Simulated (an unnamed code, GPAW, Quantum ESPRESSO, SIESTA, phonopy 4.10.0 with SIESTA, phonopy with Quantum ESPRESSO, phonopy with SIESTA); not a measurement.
# NaAl (Pm-3m): phonons from several programs, part 2 of 2

Wanted: supercells of NaAl (Pm-3m) of one size, with several sources of forces.

Quantum ESPRESSO 7.5; DFT LDA, scalar-relativistic, plane waves, JTH PAW pseudopotentials (first level; the others are named where they enter).

So far, highest frequency (cm⁻¹): step 5 (from forces to phonons, Quantum ESPRESSO LDA (own cell)) 238; step 8 (force constants by phonopy, SIESTA LDA DZ (own cell)) 294.

The structure was built from a prototype and need not be the compound's stable phase.

## Step 9: Side by side: Quantum ESPRESSO LDA JTH PAW 50 (own cell) and SIESTA LDA DZ (own cell)

Modes are matched by rank at each shared wavevector, so modes of unlike symmetry can be paired where their order differs.

Worked out from the results:

```
root-mean-square difference             : 47.79 cm⁻¹
largest difference                      : 77.31 cm⁻¹
root-mean-square difference on the path : 48.7 cm⁻¹
largest difference on the path          : 134.6 cm⁻¹
```

The 12 of 21 modes that differ most. Frequencies side by side:

```csv
q (reciprocal lattice),mode,Quantum ESPRESSO LDA JTH PAW 50 (own cell) (cm⁻¹),SIESTA LDA DZ (own cell) (cm⁻¹)
0 0 0,4,228.9,268.4
0 0 0,5,228.9,268.4
-0.5 0 0,1,32.11,109.4
-0.5 0 0,6,190.4,241.6
-0.5 -0.5 0,5,237.8,294.4
-0.5 -0.5 0,6,237.8,294.4
-0.5 -0.5 -0.5,1,98.56,168.9
-0.5 -0.5 -0.5,2,98.56,168.9
-0.5 -0.5 -0.5,3,98.56,168.9
-0.5 -0.5 -0.5,4,193.5,243.8
-0.5 -0.5 -0.5,5,193.5,243.8
-0.5 -0.5 -0.5,6,193.5,243.8
```

Lines: Quantum ESPRESSO LDA JTH PAW 50 (own cell). The phonon branches at the labelled points (cm⁻¹):

```csv
point,branch 1,branch 2,branch 3,branch 4,branch 5,branch 6
Γ,0,0,0,229,229,229
halfway,39,92,92,208,213,213
X,32,167,167,167,167,190
halfway,-89,57,166,173,211,226
M,-111,-111,165,179,238,238
halfway,-78,121,122,181,202,231
Γ,0,0,0,229,229,229
halfway,57,57,100,199,215,215
R,99,99,99,194,194,194
halfway,-79,68,138,181,211,227
X,32,167,167,167,167,190
R,99,99,99,194,194,194
halfway,-58,-58,145,180,222,222
M,-111,-111,165,179,238,238
```

The same for SIESTA LDA DZ (own cell):

| point | branch 1 | branch 2 | branch 3 | branch 4 | branch 5 | branch 6 |
| --- | --- | --- | --- | --- | --- | --- |
| Γ | 0 | 0 | 0 | 268 | 268 | 268 |
| X | 109 | 190 | 190 | 204 | 204 | 242 |
| M | -96 | -96 | 198 | 204 | 294 | 294 |
| Γ | 0 | 0 | 0 | 268 | 268 | 268 |
| R | 169 | 169 | 169 | 244 | 244 | 244 |
| X | 109 | 190 | 190 | 204 | 204 | 242 |
| R | 169 | 169 | 169 | 244 | 244 | 244 |
| M | -96 | -96 | 198 | 204 | 294 | 294 |

Differences on the mesh leave out the acoustic modes at Γ and count each listed wavevector once.

The largest difference on the solved modes is 77.3 cm⁻¹, 32 % of the first level's highest frequency, between 32 and 109 cm⁻¹ as paired by rank; along the path, away from Γ and branch by branch, the interpolated bands part by up to 135 cm⁻¹.

## Step 10: Displaced cells, GPAW LDA dzp

Atomic orbitals (dzp) on a grid make a smaller and less complete basis than plane waves.

This step: DFT LDA, scalar-relativistic, numerical atomic orbitals (dzp), GPAW PAW setups (GPAW 26.7.0).

forces.py

```python
import os
import numpy as np
from ase.io import read, write
from gpaw import GPAW, FermiDirac
from glob import glob
from ase.parallel import parprint, world

def calculator(label):
    return GPAW(mode='lcao', basis='dzp', h=0.14, xc='LDA', kpts={'size': (5, 5, 5), 'gamma': True},
                occupations=FermiDirac(0.1), convergence={'density': 1e-7}, maxiter=200, txt=label + '.txt')

forces = []
for name in sorted(glob('POSCAR-*')):
    atoms = read(name, format='vasp')
    atoms.calc = calculator(name.replace('POSCAR', 'disp'))
    forces.append(atoms.get_forces())
    parprint(name, 'energy', round(atoms.get_potential_energy(), 6), 'eV  largest force', round(float(abs(forces[-1]).max()), 5), 'eV/A', flush=True)
if world.rank == 0:
    np.save('forces.npy', np.array(forces))
```

POSCAR

```
Al Na
 1.0000000000000000
     3.5232218999999980    0.0000000000000000    0.0000000000000000
     0.0000000000000000    3.5232218999999980    0.0000000000000000
     0.0000000000000000    0.0000000000000000    3.5232218999999980
 Al  Na 
   1   1
Direct
  0.0000000000000000  0.0000000000000000  0.0000000000000000
  0.5000000000000000  0.5000000000000000  0.5000000000000000
```

displace.py

```python
import phonopy
from phonopy.interface.calculator import read_crystal_structure, write_supercells_with_displacements

cell, info = read_crystal_structure('POSCAR', interface_mode='vasp')
ph = phonopy.Phonopy(cell, supercell_matrix=[2, 2, 2], primitive_matrix='P')
ph.generate_displacements(distance=0.02)
write_supercells_with_displacements('vasp', ph.supercell, ph.supercells_with_displacements)
ph.save('phonopy_disp.yaml')
print(len(ph.supercells_with_displacements), 'displaced supercells of', len(ph.supercell), 'atoms')
```

Run with:

```bash
python displace.py
mpirun -n 4 gpaw python forces.py
```

The run was cut off at its time limit.

The time allotted to this level ran out, so this level gives no phonons.

## Step 11: The ladder

Results are set side by side.

No LO-TO term in any row. Ladder, by row:

| level | volume (Å³/atom) | highest (cm⁻¹) | mean of the real modes (cm⁻¹) | deepest imaginary point, path included (cm⁻¹; 0: none) | zero-point energy (eV/cell) | supercell |
| --- | --- | --- | --- | --- | --- | --- |
| Quantum ESPRESSO LDA JTH PAW 50 (own cell) | 21.87 | 237.9 | 168.4 | -111.2 | – | 2x2x2 |
| SIESTA LDA DZ (own cell) | 20.47 | 294.4 | 193.8 | -96.4 | – | 2x2x2 |

The highest mode spans 237.9 to 294.4 cm⁻¹ over the rows.

## Step 12: Summary of results

* space group after relaxation: Pm-3m
* highest optical zone-centre mode (no LO-TO term) (first level): 228.9 cm⁻¹
* lowest mode on the q mesh (acoustic ones at the zone centre apart) (first level): -111.2 cm⁻¹
* highest frequency, Quantum ESPRESSO LDA JTH PAW 50 (own cell): 237.9 cm⁻¹
* highest frequency, SIESTA LDA DZ (own cell): 294.4 cm⁻¹

In words: Each in its own relaxed cell, SIESTA LDA DZ misses Quantum ESPRESSO LDA JTH PAW 50 by 20 % of its highest frequency (root mean square). With Quantum ESPRESSO LDA, NaAl is unstable, with a mode at 111i cm⁻¹, and its spectrum reaches 238 cm⁻¹. Imaginary modes count as negative numbers here; near zero a small change of the force constants moves a frequency far, so these shares overstate differences in soft modes and another measure could rank the levels otherwise. Where modes are paired by rank, a crossing of modes can hide larger changes than these shares show. No phonons were obtained from GPAW LDA dzp. These are harmonic frequencies at zero temperature: anharmonic shifts and linewidths and thermal expansion are left out. In a metal the frequencies hang on the k mesh and the smearing, most of all near Kohn anomalies. The unnamed code's run uses PAW files made for PBE under another functional. The q mesh stands for a supercell only 7.0 Å across, so branches between the solved wavevectors are rough. The structure is a hypothetical one, built on a prototype. The electrons are smeared by 0.1 eV in the forces, which acts like an electron temperature; in a metal or semimetal, modes can move by several per cent with it and with the k mesh.

[Host names and launcher messages were left out of these logs when they were recorded.]

[Logs are printed without paths, hosts, clocks, repeated set-up lines and the standing remarks that a program may print on its own settings, such as how far it seeks lower states.]

[Hosts, paths, dates, database ids (printed as entryN), source tags and the programs' standing remarks are cut or masked in the printed files.]
